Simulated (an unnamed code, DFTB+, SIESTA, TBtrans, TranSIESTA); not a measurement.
# Green-function transport: bithiophenedithiolate between two Al chains, part 4 of 6

A study of how the conductance of bithiophenedithiolate between two Al chains changes with the level of theory. The current runs along the third cell vector; the first and last atoms are layers of the leads.

SIESTA 5.4.2, TranSIESTA 5.4.2, TBtrans 5.4.2, the unnamed code and DFTB+ 25.1; PBE, numerical atomic orbitals (DZP), PseudoDojo norm-conserving files converted to PSML; other levels are named step by step (the session's first sound run).

So far, conductance (G₀): step 4 (T(E) at 0 V, case PBE, DZP) 0.0413. Also open channels of the lead: step 4 2.00.

### Step 6. The open system under bias, bias 0.5 V

This step: PBE, numerical atomic orbitals (DZP), PseudoDojo norm-conserving files converted to PSML; open system by non-equilibrium Green functions (TranSIESTA 5.4.2).

The lower lead's level is set to +0.25 eV and the upper one's to -0.25 eV. The run starts from the density of the voltage before, since a large jump in bias often fails to converge.

DEV.fdf

```
SystemLabel DEV
NumberOfAtoms 28
NumberOfSpecies 4
%block ChemicalSpeciesLabel
  1 13 Al
  2 16 S
  3 6 C
  4 1 H
%endblock ChemicalSpeciesLabel
LatticeConstant 1.0 Ang
%block LatticeVectors
  15.109654 0.000000 0.000000
  0.000000 9.000000 0.000000
  0.000000 0.000000 38.932063
%endblock LatticeVectors
AtomicCoordinatesFormat Ang
%block AtomicCoordinatesAndAtomicSpecies
  7.554827 4.500000 1.200000 1
  7.554827 4.500000 3.600000 1
  7.554827 4.500000 6.000000 1
  7.554827 4.500000 8.400000 1
  7.554827 4.500000 10.800000 1
  7.554827 4.500000 13.200000 1
  9.100907 4.500006 14.765131 2
  8.801184 4.500012 16.492749 3
  6.627089 4.500026 16.577286 4
  7.571399 4.500021 17.107535 3
  10.073749 4.500007 17.625218 2
  7.685563 4.500022 18.531106 3
  8.999626 4.500016 18.970600 3
  6.827753 4.500029 19.192945 4
  11.661754 4.500029 20.113425 4
  9.489226 4.500017 20.336307 3
  10.803775 4.500023 20.775255 3
  8.415027 4.500011 21.682776 2
  10.918188 4.500022 22.198284 3
  11.859654 4.500026 22.734466 4
  9.688888 4.500014 22.811791 3
  9.403699 4.500009 24.539724 2
  7.554827 4.500000 25.732063 1
  7.554827 4.500000 28.132063 1
  7.554827 4.500000 30.532063 1
  7.554827 4.500000 32.932063 1
  7.554827 4.500000 35.332063 1
  7.554827 4.500000 37.732063 1
%endblock AtomicCoordinatesAndAtomicSpecies
XC.Functional GGA
XC.Authors PBE
PAO.BasisSize DZP
PAO.EnergyShift 0.01 Ry
PAO.SplitNorm 0.15
Mesh.Cutoff 250 Ry
ElectronicTemperature 300 K
Spin non-polarized
MaxSCFIterations 120
SCF.MustConverge true
SCF.DM.Tolerance 0.002
SCF.H.Tolerance 0.03 eV
TS.SCF.DM.Tolerance 0.0001
TS.SCF.H.Tolerance 3.675e-04 Ry
SCF.Mixer.Method Pulay
SCF.Mixer.Weight 0.1
SCF.Mixer.History 4
WriteMullikenPop 1
%block kgrid.MonkhorstPack
  1 0 0 0.0
  0 1 0 0.0
  0 0 4 0.0
%endblock kgrid.MonkhorstPack
%block TS.Elecs
  Left
  Right
%endblock TS.Elecs
%block TS.Elec.Left
  HS ELEC.TSHS
  DM-init bulk
  chemical-potential Left
  semi-inf-direction -A3
  electrode-position 1
  bulk true
  Eta 0.0001 eV
  Out-of-core true
  tbt.Out-of-core false
%endblock TS.Elec.Left
%block TS.Elec.Right
  HS ELEC.TSHS
  DM-init bulk
  chemical-potential Right
  semi-inf-direction +A3
  electrode-position end -1
  bulk true
  Eta 0.0001 eV
  Out-of-core true
  tbt.Out-of-core false
%endblock TS.Elec.Right
%block TS.ChemPots
  Left
  Right
%endblock TS.ChemPots
%block TS.ChemPot.Left
  mu V/2
  contour.eq
    begin
      C-Left
      T-Left
    end
%endblock TS.ChemPot.Left
%block TS.Contour.C-Left
  part circle
  from -40.0 eV + V/2 to -10 kT + V/2
  points 25
  method g-legendre
%endblock TS.Contour.C-Left
%block TS.Contour.T-Left
  part tail
  from prev to inf
  points 10
  method g-fermi
%endblock TS.Contour.T-Left
%block TS.ChemPot.Right
  mu -V/2
  contour.eq
    begin
      C-Right
      T-Right
    end
%endblock TS.ChemPot.Right
%block TS.Contour.C-Right
  part circle
  from -40.0 eV - V/2 to -10 kT - V/2
  points 25
  method g-legendre
%endblock TS.Contour.C-Right
%block TS.Contour.T-Right
  part tail
  from prev to inf
  points 10
  method g-fermi
%endblock TS.Contour.T-Right
TS.Elecs.Neglect.Principal true
TS.Contours.Eq.Pole 2.5 eV
%block TS.Contours.nEq
  neq
%endblock TS.Contours.nEq
%block TS.Contour.nEq.neq
  part line
  from -|V|/2 - 5 kT to |V|/2 + 5 kT
  delta 0.02 eV
  method mid-rule
%endblock TS.Contour.nEq.neq
SaveElectrostaticPotential true
DM.UseSaveDM true
SolutionMethod transiesta
TS.Voltage 0.5 eV
TS.SCF.dQ.Converge false
TS.Contours.nEq.Eta 0.005 eV
```

Command:

```sh
> OMP_NUM_THREADS=1 mpirun -n 2 siesta DEV.fdf > dzp.scf0.5.out
```

What it wrote:

```text
[set-up: chosen lines alone; mixer, timer, moment and ruler lines and repeats of a warning are left out throughout]
                           *  WELCOME TO SIESTA  *
reinit: Reading from file DEV.fdf
reinit: System Label: DEV
# WARNING: This information might be incomplete!
siesta: System type = chain
initatomlists: Number of atoms, orbitals, and projectors:     28   332   372
redata: Spin configuration                          = none
redata: Mesh Cutoff                                 =   250.0000 Ry
redata: Max. number of SCF Iter                     =      120
Total number of electrons:    96.000000
siesta: k-grid: Number of k-points = 3
ts: Voltage                                         =    0.5000 Volts
ts: Electronic temperature                          =  300.000000 K
ts: Solution method                                 =    BTD
ts:           >> Electrodes <<
ts: >> Left
ts:   Semi-infinite direction for electrode         = negative wrt. E3
ts:   Chemical shift                                =    0.250000 eV
ts:   Electronic temperature                        =  300.000000 K
ts:   Bulk H, S in electrode region                 =    T
ts: >> Right
ts:   Semi-infinite direction for electrode         = positive wrt. E3
ts:   Chemical shift                                =   -0.250000 eV
ts:   Electronic temperature                        =  300.000000 K
ts:   Bulk H, S in electrode region                 =    T
ts:            >> Residual contour <<
ts:    Number of poles                              =   16
ts:    Number of poles                              =   16
ts:          >> Equilibrium contour <<
ts:         >> non-Equilibrium contour <<
 Left principal cell is perfect!
 Right principal cell is perfect!
Attempting to read DM, EDM from TSDE file... Succeeded...
                     *  WELCOME TO TRANSIESTA  *
InitMesh: MESH = 144 x 90 x 384 = 4976640
InitMesh: Mesh cutoff (required, used) =   250.000   251.026 Ry
[...]
transiesta: Charge distribution, target =     96.00000
Total charge                  [Q]  :     95.98033
Device                        [D]  :     70.64937
Left                          [E1] :    10.71247
Left                 / device [C1] :     1.32069
Right                         [E2] :    10.71247
Right                / device [C2] :     1.29780
Other                         [O]  :      1.28753
Excess charge                [dQ]  : -1.96701E-02
ts-q:         D        E1        C1        E2        C2         dQ
ts-q:    70.475    10.712     1.374    10.712     1.146 -0.293E+00
[...]
iscf     Eharris(eV)        E_KS(eV)     FreeEng(eV)     dDmax    Ef(eV) dHmax(eV)
ts-scf:    1    -3523.774269    -3537.936809    -3537.936809  0.109245 -3.966143  8.731352
ts-q:    71.555    10.712    -2.327    10.712     1.478 -0.258E+01
ts-scf:    2    -3058.003345    -3390.114330    -3390.114330  2.904103 -3.966143 43.374686
ts-q:    72.119    10.712     1.426    10.712     1.381  0.164E+01
ts-scf:    3    -3562.554168    -3551.623174    -3551.623174  2.853386 -3.966143  6.004990
ts-q:    71.052    10.712     1.407    10.712     1.329  0.500E+00
ts-scf:    4    -3544.292611    -3548.509864    -3548.509864  0.121959 -3.966143  2.599994
ts-q:    70.897    10.712     1.382    10.712     1.310  0.301E+00
ts-scf:    5    -3546.389867    -3547.483904    -3547.483904  0.061010 -3.966143  1.765847
ts-q:    70.666    10.712     1.332    10.712     1.296  0.664E-02
ts-scf:    6    -3544.015509    -3545.832058    -3545.832058  0.072730 -3.966143  0.207208
ts-q:    70.654    10.712     1.326    10.712     1.294 -0.131E-01
ts-scf:    7    -3545.519250    -3545.676786    -3545.676786  0.006634 -3.966143  0.068818
ts-q:    70.653    10.712     1.325    10.712     1.295 -0.144E-01
ts-scf:    8    -3545.653053    -3545.664895    -3545.664895  0.002015 -3.966143  0.048800
ts-q:    70.650    10.712     1.322    10.712     1.296 -0.199E-01
ts-scf:    9    -3545.573286    -3545.619134    -3545.619134  0.003444 -3.966143  0.017266
ts-q:    70.650    10.712     1.322    10.712     1.295 -0.199E-01
ts-scf:   10    -3545.617651    -3545.618553    -3545.618553  0.000221 -3.966143  0.011210
ts-q:    70.651    10.712     1.322    10.712     1.296 -0.190E-01
ts-scf:   11    -3545.622487    -3545.620347    -3545.620347  0.000645 -3.966143  0.012901
ts-q:    70.650    10.712     1.322    10.712     1.296 -0.202E-01
ts-scf:   12    -3545.609064    -3545.614806    -3545.614806  0.000228 -3.966143  0.007795
ts-q:    70.651    10.712     1.321    10.712     1.296 -0.198E-01
ts-scf:   13    -3545.615781    -3545.615302    -3545.615302  0.000510 -3.966143  0.005157
ts-q:    70.651    10.712     1.321    10.712     1.296 -0.197E-01
ts-scf:   14    -3545.614546    -3545.614927    -3545.614927  0.000469 -3.966143  0.003974
ts-q:    70.651    10.712     1.321    10.712     1.296 -0.201E-01
ts-scf:   15    -3545.610745    -3545.612866    -3545.612866  0.000100 -3.966143  0.002594
ts-q:    70.651    10.712     1.321    10.712     1.296 -0.199E-01
ts-scf:   16    -3545.614837    -3545.613840    -3545.613840  0.000169 -3.966143  0.002850
ts-q:    70.651    10.712     1.321    10.712     1.296 -0.202E-01
ts-scf:   17    -3545.611124    -3545.612473    -3545.612473  0.000065 -3.966143  0.002608
SCF Convergence by DM+H criterion
max |DM_out - DM_in|         :     0.0000652032
max |H_out - H_in|      (eV) :     0.0026083408
     Q(TS) - Q(dev)          :    -0.0201628670
SCF cycle converged after 17 iterations
[...]
siesta: E_KS(eV) =            -3299.8061
[...]
Max    1.510150    constrained
[...]
Max    1.510150    constrained
[...]
transiesta: Charge distribution, target =     96.00000
Total charge                  [Q]  :     95.97984
Device                        [D]  :     70.65057
Left                          [E1] :    10.71247
Left                 / device [C1] :     1.32118
Right                         [E2] :    10.71247
Right                / device [C2] :     1.29561
Other                         [O]  :      1.28753
Excess charge                [dQ]  : -2.01629E-02
[...]
siesta: Final energy (eV):
siesta:  Band Struct. =    -991.041562
siesta:       Kinetic =    1617.996027
siesta:       Hartree =    7717.530724
siesta:         Edftu =       0.000000
siesta:       Eso     =       0.000000
siesta:    Ext. field =       0.000000
siesta:         Exch. =   -1058.411587
siesta:         Corr. =    -111.535494
siesta:     Bulk bias =       0.000000
siesta:   Exch.-corr. =   -1169.947082
siesta:  Ion-electron =  -16846.903303
siesta:       Ion-ion =    5381.517505
siesta:       Ekinion =       0.000000
siesta: D3 dispersion =       0.000000
siesta:         Total =   -3299.806128
ts:         E-dN  =      -0.446609
ts:     Band Stru =    -835.371108
ts:       Kinetic =    1463.210132
ts:      Ion-elec =  -16937.923752
ts:         Total =   -3545.612473
siesta:         Fermi =      -3.966143
siesta: Atomic forces (eV/Ang):
siesta:      1   -0.000082   -0.000000   -0.287013
siesta:      2   -0.000252   -0.000000   -0.000749
siesta:      3    0.009126    0.000000    0.063397
siesta:      4   -0.331403   -0.000001    0.376035
siesta:      5    0.525773    0.000001   -0.288261
siesta:      6   -0.515220   -0.000000    0.660841
siesta:      7    1.252127    0.000000   -0.254276
siesta:      8   -0.612039   -0.000001   -1.451485
siesta:      9   -0.737421    0.000003   -0.487904
siesta:     10   -0.473275   -0.000001    1.388725
siesta:     11    1.510150   -0.000012   -0.021392
siesta:     12   -0.382664    0.000009   -0.874482
siesta:     13    0.173858   -0.000001    0.567009
siesta:     14   -0.680949    0.000005    0.623320
siesta:     15    0.674075    0.000004   -0.587719
siesta:     16   -0.245835    0.000002   -0.686030
siesta:     17    0.306209    0.000000    0.834670
siesta:     18   -1.391613   -0.000013   -0.286388
siesta:     19    0.658941    0.000002   -0.806595
siesta:     20    0.727033    0.000001    0.460027
siesta:     21   -1.247055   -0.000001    1.219443
siesta:     22    0.955808    0.000009    0.542440
siesta:     23   -0.381655    0.000000   -1.129781
siesta:     24    0.597101    0.000002    0.465804
siesta:     25   -0.396572   -0.000002    0.166241
siesta:     26    0.012295    0.000000   -0.035439
siesta:     27   -0.000278    0.000000   -0.005158
siesta:     28   -0.000092    0.000000   -0.300156
siesta: ----------------------------------------
siesta:    Tot    0.006091    0.000007   -0.134878
[...]
WARNING: BASIS_ENTHALPY and BASIS_HARRIS_ENTHALPY files are deprecated. They will be removed in future releases.
[...]
Mulliken Atomic Populations:
Atom #   charge [q] valence [e]  Species
     1     0.000000    3.000000  Al
     2     0.000003    2.999997  Al
     3    -0.000152    3.000152  Al
     4    -0.016678    3.016678  Al
     5    -0.045769    3.045769  Al
     6    -0.119634    3.119634  Al
     7     0.085852    5.914148  S
     8     0.077480    3.922520  C
     9    -0.227337    1.227337  H
    10     0.180072    3.819928  C
    11     0.085276    5.914724  S
    12     0.173084    3.826916  C
    13     0.045701    3.954299  C
    14    -0.247701    1.247701  H
    15    -0.245009    1.245009  H
    16     0.050420    3.949580  C
    17     0.172847    3.827153  C
    18     0.096430    5.903570  S
    19     0.164986    3.835014  C
    20    -0.234983    1.234983  H
    21     0.080158    3.919842  C
    22     0.120083    5.879917  S
    23    -0.164590    3.164590  Al
    24    -0.006332    3.006332  Al
    25    -0.004239    3.004239  Al
    26     0.000192    2.999808  Al
    27     0.000004    2.999996  Al
    28    -0.000000    3.000000  Al
--------------------
 Total     0.020163
[...]
dhscf: Vacuum level (max, mean) =    0.197356   -0.160111 eV
[...]
Job completed
Job completed
```

Numbers from this step:

| Property | Result |
| --- | --- |
| excess charge of the open region | -0.0202 e |

Electrostatic, mean over the points within 1.5 Å of the atoms' projections. Table of potential energy less that at 0 V, bias 0.5 V by z:

| z (Å) | potential energy less that at 0 V, bias 0.5 V (eV) |
| --- | --- |
| 0 | 0.250 |
| 1 | 0.247 |
| 2 | 0.245 |
| 3 | 0.242 |
| 4 | 0.240 |
| 5 | 0.237 |
| 6 | 0.236 |
| 7 | 0.235 |
| 8 | 0.235 |
| 9 | 0.233 |
| 10 | 0.233 |
| 11 | 0.238 |
| 12 | 0.234 |
| 13 | 0.221 |
| 14 | 0.193 |
| 15 | 0.170 |
| 16 | 0.108 |
| 17 | 0.0666 |
| 18 | 0.0410 |
| 19 | 0.0136 |
| 20 | -0.0344 |
| 21 | -0.0670 |
| 22 | -0.0938 |
| 23 | -0.123 |
| 24 | -0.182 |
| 25 | -0.212 |
| 26 | -0.220 |
| 27 | -0.232 |
| 28 | -0.239 |
| 29 | -0.235 |
| 30 | -0.235 |
| 31 | -0.237 |
| 32 | -0.237 |
| 33 | -0.238 |
| 34 | -0.239 |
| 35 | -0.241 |
| 36 | -0.244 |
| 37 | -0.246 |
| 38 | -0.249 |

The open region is not held to a fixed charge; it ends 0.020 electron under neutrality, which is small.

### Step 7. Transmission and current under bias, bias 0.5 V

This step: PBE, numerical atomic orbitals (DZP), PseudoDojo norm-conserving files converted to PSML; open system by non-equilibrium Green functions (TBtrans 5.4.2).

The transmission is formed anew from the Hamiltonian under bias, and the current is its integral weighted by the difference of the leads' Fermi functions.

TBT.fdf

```
TS.Voltage 0.5 eV
%block TBT.k
  1 0 0 0.0
  0 1 0 0.0
  0 0 1 0.0
%endblock TBT.k
%block TBT.Contour.line
  from -2.0125 eV to 2.0125 eV
  delta 0.025 eV
  method mid-rule
%endblock TBT.Contour.line
TBT.T.Bulk true
TBT.DOS.Gf true
TBT.T.Eig 3
TBT.Elecs.Eta 0.0001 eV
TBT.DOS.A true
TBT.Current.Orb true
%include DEV.fdf
```

Command:

```sh
> OMP_NUM_THREADS=1 mpirun -n 2 tbtrans TBT.fdf > dzp.tbt0.5.out
```

What it wrote:

```text
[set-up: chosen lines alone; mixer, timer, moment and ruler lines and repeats of a warning are left out throughout]
                           *  WELCOME TO TBtrans  *
reinit: Reading from file TBT.fdf
reinit: System Label: DEV
tbt: Number of transport k-points = 1
tbt: Electronic temperature (reference)             =  300.0000 K
tbt: Voltage                                        =    0.5000 Volts
tbt:           >> Electrodes <<
tbt: >> Left
tbt:   Chemical shift                               =    0.250000 eV
tbt:   Electronic temperature                       =  300.000000 K
tbt:   Electrode self-energy imaginary Eta          =  0.1000E-03 eV
tbt: >> Right
tbt:   Chemical shift                               =   -0.250000 eV
tbt:   Electronic temperature                       =  300.000000 K
tbt:   Electrode self-energy imaginary Eta          =  0.1000E-03 eV
ts:              >> TBtrans contour <<
 Left principal cell is perfect!
 Right principal cell is perfect!
Region (20): [A]-device
  [ 5 -- 24 ]
  [ 1 -- 4 ]
  [ 5 -- 9 ]
  [ 25 -- 28 ]
  [ 21 -- 24 ]
Region (4): [TRI] device region
tbt: Estimated file size of DEV.TBT.nc: 21.075 MB
[...]
Currents (ensure entire Fermi function window):
Left -> Right, V [V] / I [A]: 0.500000     V / 0.473568E-06 A
Left -> Right, V [V] / P [W]: 0.500000     V / -.813286E-07 W
```

Numbers from this step:

- transmission at the Fermi level: 0.03423
- current: 9.47e-7 A, both spins

One spin; bias 0.5 V; set to 0 where a lead has no channel. Transmission against energy, zero at the mean Fermi level:

| energy (eV) | transmission |
| --- | --- |
| -2.000 | 2.8e-5 |
| -1.800 | 1.3e-5 |
| -1.600 | 4.7e-6 |
| -1.400 | 0 |
| -1.200 | 0 |
| -1.000 | 0 |
| -0.800 | 0 |
| -0.600 | 0 |
| -0.400 | 0 |
| -0.200 | 0 |
| 0.000 | 0.0342 |
| 0.200 | 0.0352 |
| 0.400 | 0.0331 |
| 0.600 | 0.0330 |
| 0.800 | 0.0368 |
| 1.000 | 0.0467 |
| 1.200 | 0.0668 |
| 1.400 | 0.118 |
| 1.600 | 0.290 |
| 1.800 | 0.884 |
| 1.850 | 0.961 |
| 2.000 | 0.555 |

The current is 0.947 μA for both spins, so I/V is 0.0244 G0. TBtrans prints one spin, half of that.

### Step 8. The open system under bias, bias 1 V

This step: PBE, numerical atomic orbitals (DZP), PseudoDojo norm-conserving files converted to PSML; open system by non-equilibrium Green functions (TranSIESTA 5.4.2).

The bias moves on to 1 V from the last converged density.

DEV.fdf, as its differences from that of step 6:

```diff
@@ -153,3 +153,3 @@
 SolutionMethod transiesta
-TS.Voltage 0.5 eV
+TS.Voltage 1.0 eV
 TS.SCF.dQ.Converge false
```

Command:

```sh
> OMP_NUM_THREADS=1 mpirun -n 2 siesta DEV.fdf > dzp.scf1.out
```

What it wrote:

```text
[...]
initatomlists: Number of atoms, orbitals, and projectors:     28   332   372
siesta: k-grid: Number of k-points = 3
ts: Voltage                                         =    1.0000 Volts
Attempting to read DM, EDM from TSDE file... Succeeded...
InitMesh: MESH = 144 x 90 x 384 = 4976640
[...]
iscf     Eharris(eV)        E_KS(eV)     FreeEng(eV)     dDmax    Ef(eV) dHmax(eV)
[...]
ts-scf:   16    -3545.571199    -3545.570689    -3545.570689  0.000149 -3.966143  0.003105
ts-q:    70.651    10.712     1.323    10.712     1.291 -0.222E-01
[...]
ts-q:    70.651    10.712     1.323    10.712     1.291 -0.222E-01
ts-scf:   19    -3545.570130    -3545.569121    -3545.569121  0.000032 -3.966143  0.000907
[...]
SCF Convergence by DM+H criterion
max |DM_out - DM_in|         :     0.0000324819
max |H_out - H_in|      (eV) :     0.0009071097
     Q(TS) - Q(dev)          :    -0.0222348497
SCF cycle converged after 19 iterations
Total charge                  [Q]  :     95.97777
Excess charge                [dQ]  : -2.22348E-02
siesta:         Total =   -3299.762776
siesta:         Fermi =      -3.966143
dhscf: Vacuum level (max, mean) =    0.447382   -0.168169 eV
Job completed
```

This step gave:

* excess charge of the open region: -0.0222 e

Electrostatic, mean over the points within 1.5 Å of the atoms' projections. Potential energy less that at 0 V, bias 1 V against z:

z (Å), potential energy less that at 0 V, bias 1 V (eV) and a bar from the least value:
```
        0      0.500 ##############################
        2      0.490 ##############################
        4      0.481 #############################
        6      0.474 #############################
        8      0.473 #############################
       10      0.470 #############################
       12      0.472 #############################
       14      0.378 ##########################
       16      0.195 #####################
       18      0.051 #################
       20     -0.102 ############
       22     -0.217 ########
       24     -0.380 ####
       26     -0.446 ##
       28     -0.484 
       30     -0.476 #
       32     -0.478 #
       34     -0.481 #
       36     -0.489 
       38     -0.498
```

The open region is not held to a fixed charge; it ends 0.022 electron under neutrality, which is small.

(Continued in part 5 of 6.)

[Logs are printed without paths, hosts, clocks, repeated set-up lines and the standing remarks that a program may print on its own settings, such as how far it seeks lower states.]

[Hosts, paths, dates, database ids (printed as entryN), source tags and the programs' standing remarks are cut or masked in the printed files.]

[The hand estimate by Mott's formula is printed only where it lies within 25 % of the full integral.]
